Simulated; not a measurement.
# The 2H-WSSe bilayer (2H stacking) between two gates, part 2 of 3

How do the bands of the 2H-WSSe bilayer (2H stacking) follow a displacement field between two gates?

Plane-wave DFT, PBE-D3(BJ), built-in PAW.

So far. Step 2 (Relaxation): The lattice constant a goes from 3.250 to 3.218 Å.

### 3. Gated layer, displacement field 0

The slab is cut off from its images along the normal. Two sheets of opposite charge stand for the gates, so the stack stays neutral in a displacement field; barriers ahead of the sheets keep electrons from leaking to them. The uncharged case sets the zero.

The cell differs from the one that the last finished run ended in (c 51.560 → 49.801 Å).

Input file input.yaml:

```yaml
crystal:
  lattice:
    - [3.2182606269, 0.0, 0.0]
    - [-1.6091303135, 2.7870954589, 0.0]
    - [0.0, 0.0, 49.8011797116]
  atoms:
    - { symbol: Se, position: [0.3333333333, 0.6666666667, 0.4046088891] }
    - { symbol: W, position: [0.0, 0.0, 0.4391213621] }
    - { symbol: S, position: [0.3333333333, 0.6666666667, 0.470077741] }
    - { symbol: Se, position: [0.0, 0.0, 0.5299035754] }
    - { symbol: W, position: [0.3333333333, 0.6666666667, 0.5643994067] }
    - { symbol: S, position: [0.0, 0.0, 0.5953911109] }
  periodic: [true, true, false]
  symmetry: { detect: true }
kpoints:
  mp_grid: { grid: [24, 24, 1] }
  band_path:
    path: [[0, 0, 0], [0.5, 0, 0], [0.33333333, 0.33333333, 0], [0, 0, 0]]
    npoints: 16
hamiltonian:
  xc: pbe
  dispersion: d3bj
scf:
  occupations: { method: fermi_dirac, width: 0.02585 }
  convergence: { dr2_threshold: 1.0e-10 }
output:
  forces: true
  eigenvalues: true
  dos: { projected: true, e_range: [-3, 3], de: 0.01 }
  write_potential: true
  write_density: true
  volumetric_format: npy
  elf: true
external_charges:
  - { charge: 0, barrier: 10, axis: 3, height: 33.151, sigma: 0.25 }
  - { charge: 0, barrier: 10, axis: 3, height: 16.65, sigma: 0.25 }
```

The run is started by

```sh
> dft run input.yaml --threads 4 --pin off --max-ram 6144MiB --backend cpu --events-out ev --progress --plain --runs-dir out
```

Numbers of over 12 decimals in the logs are rounded to 6 here.

The log of the run:

```text
[...]
Crystal: 6 atoms, lattice volume = 446.697 Å³
Basis set: ecut = 420 eV, 8879 PW (Γ), exchange–correlation on 48×48×720 points (8 copies of the dense FFT grid, shifted against one another)
Bands: 44, of which v1, the nominal top of the filled ones, is band 36 counted from 1 (35 counted from 0)
Symmetry: 6 space group operations
[...]
k-points: 61 of 576 (time reversal used)
[...]
SCF iter   1: F=—  HF=-33518.261406 eV  |F-HF|=—  |Δ(HF+E_count)|=         —  Δρ=2.84e-3  dr2=1.24e-1  ethr=1.77e-3  ⟨swp⟩=17.8  Hψ=19539  notcnv=0  defer=8
[...]
SCF iter  15: F=-33518.268361 eV  HF=-33518.268361 eV  |F-HF|=1.75e-10  |Δ(HF+E_count)|=  6.04e-10  Δρ=3.25e-8  dr2=1.89e-11  ethr=1.00e-12  ⟨swp⟩=24.0  Hψ=23230  notcnv=0
SCF 1 converged in 15 iterations: F = -33518.268361 eV  dr2 = 1.89e-11
[...]
NSCF: frozen V_eff on 49 k-points
WARN: The output density's exchange-correlation potential varies sharply where the density is thin. Do not read a vacuum level from v_tot or v_xc, or from such a field of the output density. On a cell that repeats whose density bears no net charge and no dipole along the vacuum's axis use v_es (v_loc + v_h of the components); under efield.dipole_correction with no amplitude use v_es + v_field, which holds any externa [...]
SCF converged after 15 iterations
Free energy (F): -33518.268361 eV
[...]
Internal energy: -33518.268361 eV  (E = F + TS)
E sigma→0 (E₀):  -33518.268361 eV
Fermi energy:    -4.465177 eV
[...]
--- Forces (eV/Å), atoms and charges each counted from 1 ---
  atom   1  Se    -0.00000000    -0.00000000     0.00741128
  atom   2  W      0.00000000     0.00000000     0.00037703
  atom   3  S     -0.00000000    -0.00000000    -0.00285464
  atom   4  Se    -0.00000000     0.00000000     0.00319066
  atom   5  W     -0.00000000    -0.00000000    -0.00045208
  atom   6  S      0.00000000    -0.00000000    -0.00534232
  external charge   1     0.00000000     0.00000000     0.00424345
  external charge   2     0.00000000     0.00000000    -0.00657402
  max |Σ_I F_I| component, the external charges' with the atoms': 6.30e-7 eV/Å
--- Band table (eV; the first three rows and the last of 61) ---
  k-point 0: bands = [... 32 lower, -6.2567, -6.2567, -5.6412, -4.9511, -2.7367, -2.7367, -2.4730, -2.4730, ... 4 higher]
  k-point 1: bands = [... 32 lower, -6.2988, -6.2812, -5.6334, -4.9833, -2.7643, -2.7048, -2.5879, -2.4867, ... 4 higher]
  k-point 2: bands = [... 32 lower, -6.4122, -6.3374, -5.6422, -5.0805, -2.8922, -2.7898, -2.6968, -2.4451, ... 4 higher]
  k-point 60: bands = [... 32 lower, -7.9426, -7.4133, -5.7058, -5.0564, -3.8689, -3.2178, -2.7946, -1.9107, ... 4 higher]
```

The job ended after 72 s (4 threads of Arm Neoverse V1, shared host; peak memory 1.5 GiB).

The column dr2 measures how far the density is from self-consistency, as an energy; F and HF (Harris–Foulkes) agree once it is small.

This step gave:

| Property | Result |
| --- | --- |
| gap on the k-mesh | 1.011 eV |
| gap along the path | 1.011 eV |
| smallest direct gap along the path | 1.188 eV |
| gap, the smaller of path and mesh | 1.011 eV |
| potential beyond the upper barrier and gate, less the barrier, from the Fermi level | 5.163 eV |

Running mean over a fixed 2.6 Å (it still follows the layers) of the planar mean; beyond a gate it holds the 10 eV model barrier. Electron's electrostatic potential energy less the Fermi level against z:

| z (Å) | electron's electrostatic potential energy less the Fermi level (eV) |
| --- | --- |
| 4 | 13.8 |
| 6 | 13.8 |
| 8 | 13.8 |
| 10 | 13.8 |
| 12 | 13.8 |
| 14 | 13.8 |
| 16 | 11.2 |
| 18 | 3.50 |
| 20 | -4.42 |
| 22 | -11.6 |
| 24 | -2.89 |
| 26 | -2.70 |
| 28 | -10.8 |
| 30 | -3.20 |
| 32 | 5.71 |
| 34 | 13.4 |
| 36 | 15.2 |
| 38 | 15.2 |
| 40 | 15.2 |
| 42 | 15.2 |
| 44 | 15.2 |
| 46 | 15.2 |

The density of states has structure finer than the step of the table below, so its rows give means over 0.2 eV, whole bins alone (the curve runs from -3 to 2.31 eV). Peaks (eV: height): -2.80: 10.00, -2.43: 10.8, 1.50: 8.74, 1.89: 8.61, 1.95: 9.33, 2.13: 10.7, 2.23: 9.96.

Table of density of states by energy, zero at the Fermi level of the run, which the smearing sets inside the gap; means over each step:

| energy (eV) | density of states (states/eV a cell) |
| --- | --- |
| -2.8 | 6.40 |
| -2.6 | 4.77 |
| -2.4 | 5.53 |
| -2.2 | 3.85 |
| -2.0 | 5.47 |
| -1.8 | 4.25 |
| -1.6 | 2.65 |
| -1.4 | 3.53 |
| -1.2 | 3.92 |
| -1.0 | 1.83 |
| -0.8 | 1.13 |
| -0.6 | 0.598 |
| -0.4 | 0.0132 |
| -0.2 | 0 |
| 0.0 | 0 |
| 0.2 | 0 |
| 0.4 | 0 |
| 0.6 | 1.44 |
| 0.8 | 2.81 |
| 1.0 | 2.46 |
| 1.2 | 2.71 |
| 1.4 | 7.23 |
| 1.6 | 5.89 |
| 1.8 | 5.68 |
| 2.0 | 6.58 |
| 2.2 | 7.95 |

Projected DOS per atom over height of the atomic layer and energy from the Fermi level. Layers: Se W S Se W S from below.

Ten even steps from '_' (0.00 states/eV) to '@' (3.28 states/eV), each cell a mean:
```
..==..::@@::
..**....**..
..##::__--__
::@@::..==__
..++____..__
..==________
..==________
____________
____________
____________
____________
____________
________..__
________--__
______..++::
__::__..--..
__--..__..__
..**::--::..
__::..--::..
::::..==::--
--::..--..--
--::..--..::
```
Columns: height of the atomic layer (Å) from 20.1 to 29.7 (not evenly spaced); rows upwards: energy from the Fermi level (eV) from -2.98 to 2.27.

Electronic bands along the path, in eV, zero at the Fermi level of the run, which the smearing sets inside the gap:

| point | band 33 | band 34 | band 35 | band 36 | band 37 | band 38 | band 39 | band 40 |
| --- | --- | --- | --- | --- | --- | --- | --- | --- |
| Γ | -1.79 | -1.79 | -1.18 | -0.49 | 1.73 | 1.73 | 1.99 | 1.99 |
| halfway | -2.33 | -2.13 | -2.01 | -1.43 | 0.82 | 1.30 | 1.51 | 1.97 |
| M | -2.19 | -2.18 | -1.53 | -1.52 | 1.53 | 1.79 | 2.17 | 2.47 |
| halfway | -3.25 | -2.77 | -1.60 | -0.94 | 1.20 | 1.83 | 2.10 | 2.25 |
| K | -3.48 | -2.95 | -1.24 | -0.59 | 0.60 | 1.25 | 1.67 | 2.55 |
| halfway | -2.60 | -2.01 | -1.94 | -1.29 | 0.52 | 1.22 | 1.40 | 1.85 |
| Γ | -1.79 | -1.79 | -1.18 | -0.49 | 1.73 | 1.73 | 1.99 | 1.99 |

Valence density in the ca plane at fractional y = 0.667, with atoms of Se and S and W within 0.2 Å of it. It is the smooth field of the valence electrons, not physical close to the nuclei.

Ten steps, logarithmic in the rise over the least value, from '0' (0 e/Å³) to '9' (26 e/Å³), each cell a mean:
```
00000000000000011112321111000011222111112221
00000000000000011112321110000011222111112221
00000000000001122212222222100001122122222211
00000000000012355321112333210000111245532110
00000000000013698421113323320000012466652100
00000000000013799521113323320000012466652100
00000000000012465321112333210000111355542110
00000000000001222222222222100001122223222211
```
Columns run along c (16.0 Å, from fractional 0.29 to 0.62 of the cell), rows up along a (3.2 Å). Atoms in or near the plane, at fractional coordinates: Se at (0.40, 0.33), S at (0.47, 0.33), W at (0.56, 0.33).

ELF in the ca plane at fractional y = 0.667, with atoms of Se and S and W within 0.2 Å of it. It is the smooth field of the valence electrons, not physical close to the nuclei.

Values, 5 rows by 16 columns, each cell a mean:
```
0.00 0.00 0.00 0.00 0.00 0.02 0.15 0.30 0.22 0.24 0.26 0.09 0.44 0.71 0.51 0.33
0.00 0.00 0.00 0.00 0.01 0.16 0.51 0.60 0.30 0.29 0.61 0.35 0.30 0.64 0.41 0.29
0.00 0.00 0.00 0.00 0.06 0.56 0.84 0.57 0.45 0.48 0.59 0.80 0.09 0.28 0.41 0.57
0.00 0.00 0.00 0.00 0.08 0.62 0.83 0.41 0.45 0.48 0.37 0.85 0.09 0.20 0.45 0.48
0.00 0.00 0.00 0.00 0.02 0.32 0.73 0.71 0.39 0.38 0.76 0.57 0.20 0.53 0.37 0.40
```
Columns run along c (16.0 Å, from fractional 0.26 to 0.58 of the cell), rows up along a (3.2 Å). Atoms in or near the plane, at fractional coordinates: Se at (0.40, 0.33), S at (0.47, 0.33), W at (0.56, 0.33).

Electrostatic potential energy in the ca plane at fractional y = 0.667, with atoms of Se and S and W within 0.2 Å of it. With pseudopotentials it is smooth inside the atoms' cores, unlike the true potential.

Ten even steps from '0' (-49 eV) to '9' (9 eV), each cell a mean:
```
99999999999888888877776544577778887765677777
99999999999888888877776544577788887755677777
99999999999888888776666655666677888776676556
99999999999888887644446777652246788877763002
99999999999888887545544777621115788887740000
99999999999888887545644677611215788887740000
99999999999888887644445777641136788877752001
99999999999888888765566666666677888776765445
```
Columns run along c (16.0 Å, from fractional 0.26 to 0.58 of the cell; values clipped at the 3rd and 97th percentile), rows up along a (3.2 Å). Atoms in or near the plane, at fractional coordinates: Se at (0.40, 0.33), S at (0.47, 0.33), W at (0.56, 0.33).

The gap, the smaller of path and mesh, is 1.011 eV.

### 4. Gated layer, displacement field 1.81 V/nm

input.yaml, as its differences from that of step 3:

```diff
@@ -28,3 +28,2 @@
   eigenvalues: true
-  dos: { projected: true, e_range: [-3, 3], de: 0.01 }
   write_potential: true
@@ -32,5 +31,6 @@
   volumetric_format: npy
-  elf: true
 external_charges:
   - { charge: 0, barrier: 10, axis: 3, height: 33.151, sigma: 0.25 }
+  - { charge: -0.00897, axis: 3, height: 34.651, sigma: 0.5 }
   - { charge: 0, barrier: 10, axis: 3, height: 16.65, sigma: 0.25 }
+  - { charge: 0.00897, axis: 3, height: 15.15, sigma: 0.5 }
```

The log of the run:

```text
[...]
Crystal: 6 atoms, lattice volume = 446.697 Å³
Basis set: ecut = 420 eV, 8879 PW (Γ), exchange–correlation on 48×48×720 points (8 copies of the dense FFT grid, shifted against one another)
Bands: 44, of which v1, the nominal top of the filled ones, is band 36 counted from 1 (35 counted from 0)
Symmetry: 6 space group operations
[...]
k-points: 61 of 576 (time reversal used)
[...]
SCF iter   1: F=—  HF=-33518.939512 eV  |F-HF|=—  |Δ(HF+E_count)|=         —  Δρ=2.02e-2  dr2=3.03e0  ethr=3.10e-3  ⟨swp⟩=18.8  Hψ=20362  notcnv=0
[...]
SCF iter  19: F=-33518.249157 eV  HF=-33518.249157 eV  |F-HF|=7.28e-12  |Δ(HF+E_count)|=  8.88e-10  Δρ=5.90e-8  dr2=2.12e-11  ethr=1.00e-12  ⟨swp⟩=26.2  Hψ=23232  notcnv=0
SCF 1 converged in 19 iterations: F = -33518.249157 eV  dr2 = 2.12e-11
[...]
SCF converged after 19 iterations
Free energy (F): -33518.249157 eV
[...]
Internal energy: -33518.249157 eV  (E = F + TS)
E sigma→0 (E₀):  -33518.249157 eV
Fermi energy:    -4.487387 eV
[...]
--- Forces (eV/Å), atoms and charges each counted from 1 ---
  atom   1  Se     0.00000000    -0.00000000     0.01339454
  atom   2  W      0.00000000     0.00000000    -0.01317228
  atom   3  S     -0.00000000    -0.00000000     0.00614409
  atom   4  Se    -0.00000000     0.00000000     0.00919687
  atom   5  W     -0.00000000    -0.00000000    -0.01207379
  atom   6  S      0.00000000     0.00000000     0.00001096
  external charge   1     0.00000000     0.00000000     0.00379974
  external charge   2     0.00000000     0.00000000    -0.00081178
  external charge   3     0.00000000     0.00000000    -0.00729954
  external charge   4     0.00000000     0.00000000     0.00081125
  max |Σ_I F_I| component, the external charges' with the atoms': 7.21e-8 eV/Å
--- Band table (eV; the first three rows and the last of 61) ---
  k-point 0: bands = [... 32 lower, -6.1966, -6.1966, -5.6612, -4.9132, -2.8201, -2.8201, -2.5714, -2.5714, ... 4 higher]
  k-point 1: bands = [... 32 lower, -6.2390, -6.2304, -5.6506, -4.9434, -2.8486, -2.7869, -2.6871, -2.5863, ... 4 higher]
  k-point 2: bands = [... 32 lower, -6.3530, -6.3048, -5.6597, -5.0335, -2.9937, -2.8727, -2.7808, -2.5422, ... 4 higher]
  k-point 60: bands = [... 32 lower, -7.9746, -7.3510, -5.7968, -4.9981, -3.9594, -3.1562, -2.8650, -2.0034, ... 4 higher]
```

Elapsed: 77 s, on 4 threads; peak memory 1.4 GiB; 5.1 min of CPU time.

Numbers from this step:

- gap along the path: 0.8880 eV
- smallest direct gap along the path: 1.039 eV
- gap, the smaller of path and mesh: 0.8880 eV
- potential beyond the upper barrier and gate, less the barrier, from the Fermi level: 5.980 eV

The electronic bands at the labelled points (eV, zero at the Fermi level of the run, which the smearing sets inside the gap):

| point | band 33 | band 34 | band 35 | band 36 | band 37 | band 38 | band 39 | band 40 |
| --- | --- | --- | --- | --- | --- | --- | --- | --- |
| Γ | -1.71 | -1.71 | -1.17 | -0.43 | 1.67 | 1.67 | 1.92 | 1.92 |
| halfway | -2.31 | -2.05 | -2.03 | -1.33 | 0.75 | 1.24 | 1.54 | 2.05 |
| M | -2.27 | -2.24 | -1.45 | -1.43 | 1.46 | 1.72 | 2.26 | 2.50 |
| halfway | -3.18 | -2.69 | -1.67 | -0.86 | 1.13 | 1.90 | 2.03 | 2.22 |
| K | -3.49 | -2.86 | -1.31 | -0.51 | 0.53 | 1.33 | 1.62 | 2.48 |
| halfway | -2.55 | -2.00 | -1.94 | -1.20 | 0.46 | 1.24 | 1.34 | 1.86 |
| Γ | -1.71 | -1.71 | -1.17 | -0.43 | 1.67 | 1.67 | 1.92 | 1.92 |

The gap, the smaller of path and mesh, is 0.888 eV.

### 5. Gated layer, displacement field -1.81 V/nm

input.yaml, as its differences from that of step 4:

```diff
@@ -33,4 +33,4 @@
   - { charge: 0, barrier: 10, axis: 3, height: 33.151, sigma: 0.25 }
-  - { charge: -0.00897, axis: 3, height: 34.651, sigma: 0.5 }
+  - { charge: 0.00897, axis: 3, height: 34.651, sigma: 0.5 }
   - { charge: 0, barrier: 10, axis: 3, height: 16.65, sigma: 0.25 }
-  - { charge: 0.00897, axis: 3, height: 15.15, sigma: 0.5 }
+  - { charge: -0.00897, axis: 3, height: 15.15, sigma: 0.5 }
```

The log of the run:

```text
[...]
Crystal: 6 atoms, lattice volume = 446.697 Å³
Basis set: ecut = 420 eV, 8879 PW (Γ), exchange–correlation on 48×48×720 points (8 copies of the dense FFT grid, shifted against one another)
Bands: 44, of which v1, the nominal top of the filled ones, is band 36 counted from 1 (35 counted from 0)
Symmetry: 6 space group operations
[...]
k-points: 61 of 576 (time reversal used)
[...]
--- Band table (eV; the first three rows and the last of 61) ---
  k-point 0: bands = [... 32 lower, -6.3208, -6.3208, -5.6319, -4.9811, -2.6560, -2.6560, -2.3770, -2.3770, ... 4 higher]
  k-point 1: bands = [... 32 lower, -6.3628, -6.3372, -5.6256, -5.0151, -2.6829, -2.6255, -2.4908, -2.3894, ... 4 higher]
  k-point 2: bands = [... 32 lower, -6.4755, -6.3766, -5.6322, -5.1197, -2.7946, -2.7081, -2.6162, -2.3498, ... 4 higher]
  k-point 60: bands = [... 32 lower, -7.8945, -7.4781, -5.6178, -5.1182, -3.7806, -3.2835, -2.7339, -1.9201, ... 4 higher]
[key lines of the parts left out:]
SCF converged after 18 iterations
Free energy (F): -33518.274203 eV
Fermi energy:    -4.443354 eV
```

It took 77 s on 4 threads; peak memory 1.4 GiB; 5.1 min of CPU time.

The gap, the smaller of path and mesh, is 1.116 eV.

### 6. Gated layer, displacement field 3.62 V/nm

input.yaml, as its differences from that of step 5:

```diff
@@ -33,4 +33,4 @@
   - { charge: 0, barrier: 10, axis: 3, height: 33.151, sigma: 0.25 }
-  - { charge: 0.00897, axis: 3, height: 34.651, sigma: 0.5 }
+  - { charge: -0.017939, axis: 3, height: 34.651, sigma: 0.5 }
   - { charge: 0, barrier: 10, axis: 3, height: 16.65, sigma: 0.25 }
-  - { charge: -0.00897, axis: 3, height: 15.15, sigma: 0.5 }
+  - { charge: 0.017939, axis: 3, height: 15.15, sigma: 0.5 }
```

The log of the run:

```text
[...]
Crystal: 6 atoms, lattice volume = 446.697 Å³
Basis set: ecut = 420 eV, 8879 PW (Γ), exchange–correlation on 48×48×720 points (8 copies of the dense FFT grid, shifted against one another)
Bands: 44, of which v1, the nominal top of the filled ones, is band 36 counted from 1 (35 counted from 0)
Symmetry: 6 space group operations
[...]
k-points: 61 of 576 (time reversal used)
[...]
--- Band table (eV; the first three rows and the last of 61) ---
  k-point 0: bands = [... 32 lower, -6.1411, -6.1411, -5.6885, -4.8705, -2.9059, -2.9059, -2.6715, -2.6715, ... 4 higher]
  k-point 1: bands = [... 32 lower, -6.1857, -6.1836, -5.6733, -4.8988, -2.9356, -2.8714, -2.7878, -2.6877, ... 4 higher]
  k-point 2: bands = [... 32 lower, -6.2983, -6.2803, -5.6798, -4.9828, -3.0984, -2.9570, -2.8676, -2.6409, ... 4 higher]
  k-point 60: bands = [... 32 lower, -7.9878, -7.2918, -5.8902, -4.9440, -4.0518, -3.0991, -2.9427, -2.0986, ... 4 higher]
[key lines of the parts left out:]
SCF converged after 17 iterations
Free energy (F): -33518.216623 eV
Fermi energy:    -4.510481 eV
```

The job ended after 77 s (4 threads; peak memory 1.4 GiB).

The electronic bands at the labelled points (eV, zero at the Fermi level of the run, which the smearing sets inside the gap):

| point | band 33 | band 34 | band 35 | band 36 | band 37 | band 38 | band 39 | band 40 |
| --- | --- | --- | --- | --- | --- | --- | --- | --- |
| Γ | -1.63 | -1.63 | -1.18 | -0.36 | 1.60 | 1.60 | 1.84 | 1.84 |
| halfway | -2.31 | -2.02 | -1.98 | -1.24 | 0.67 | 1.17 | 1.55 | 2.12 |
| M | -2.34 | -2.30 | -1.38 | -1.34 | 1.39 | 1.64 | 2.34 | 2.46 |
| halfway | -3.11 | -2.61 | -1.73 | -0.78 | 1.06 | 1.91 | 2.01 | 2.19 |
| K | -3.48 | -2.78 | -1.38 | -0.43 | 0.46 | 1.41 | 1.57 | 2.41 |
| halfway | -2.48 | -2.06 | -1.87 | -1.12 | 0.39 | 1.23 | 1.29 | 1.87 |
| Γ | -1.63 | -1.63 | -1.18 | -0.36 | 1.60 | 1.60 | 1.84 | 1.84 |

The gap, the smaller of path and mesh, is 0.754 eV.

### 7. Gated layer, displacement field -3.62 V/nm

input.yaml, as its differences from that of step 6:

```diff
@@ -28,2 +28,3 @@
   eigenvalues: true
+  dos: { projected: true, e_range: [-3, 3], de: 0.01 }
   write_potential: true
@@ -31,6 +32,7 @@
   volumetric_format: npy
+  elf: true
 external_charges:
   - { charge: 0, barrier: 10, axis: 3, height: 33.151, sigma: 0.25 }
-  - { charge: -0.017939, axis: 3, height: 34.651, sigma: 0.5 }
+  - { charge: 0.017939, axis: 3, height: 34.651, sigma: 0.5 }
   - { charge: 0, barrier: 10, axis: 3, height: 16.65, sigma: 0.25 }
-  - { charge: 0.017939, axis: 3, height: 15.15, sigma: 0.5 }
+  - { charge: -0.017939, axis: 3, height: 15.15, sigma: 0.5 }
```

The log of the run:

```text
[...]
Crystal: 6 atoms, lattice volume = 446.697 Å³
Basis set: ecut = 420 eV, 8879 PW (Γ), exchange–correlation on 48×48×720 points (8 copies of the dense FFT grid, shifted against one another)
Bands: 44, of which v1, the nominal top of the filled ones, is band 36 counted from 1 (35 counted from 0)
Symmetry: 6 space group operations
[...]
k-points: 61 of 576 (time reversal used)
[...]
--- Band table (eV; the first three rows and the last of 61) ---
  k-point 0: bands = [... 32 lower, -6.3886, -6.3886, -5.6361, -5.0001, -2.5785, -2.5785, -2.2847, -2.2847, ... 4 higher]
  k-point 1: bands = [... 32 lower, -6.4303, -6.3976, -5.6310, -5.0355, -2.6048, -2.5496, -2.3963, -2.2953, ... 4 higher]
  k-point 2: bands = [... 32 lower, -6.5424, -6.4201, -5.6351, -5.1464, -2.7024, -2.6273, -2.5402, -2.3665, ... 4 higher]
  k-point 60: bands = [... 32 lower, -7.8355, -7.5448, -5.5341, -5.1822, -3.6949, -3.3530, -2.6862, -1.9509, ... 4 higher]
[key lines of the parts left out:]
SCF converged after 16 iterations
Free energy (F): -33518.266669 eV
Fermi energy:    -4.422394 eV
```

Elapsed: 77 s, on 4 threads; peak memory 1.5 GiB.

The gap, the smaller of path and mesh, is 1.197 eV.

(Part 2 of 3 ends here.)

[Logs are printed without paths, hosts, clocks, repeated set-up lines and the standing remarks that a program may print on its own settings, such as how far it seeks lower states.]

[Hosts, paths, dates, database ids (printed as entryN), source tags and the programs' standing remarks are cut or masked in the printed files.]

[Maps of the electrostatic potential energy from the program leave out the sawtooth potential of an applied field or a dipole correction, so their vacuum need not be flat; planar profiles and work functions include it.]

[The density of states shown here was stored with 400 of the rows of the run's finer table, so its peaks can read low, often by over a quarter, or be missed, and its means over a window can be off by a tenth or more.]
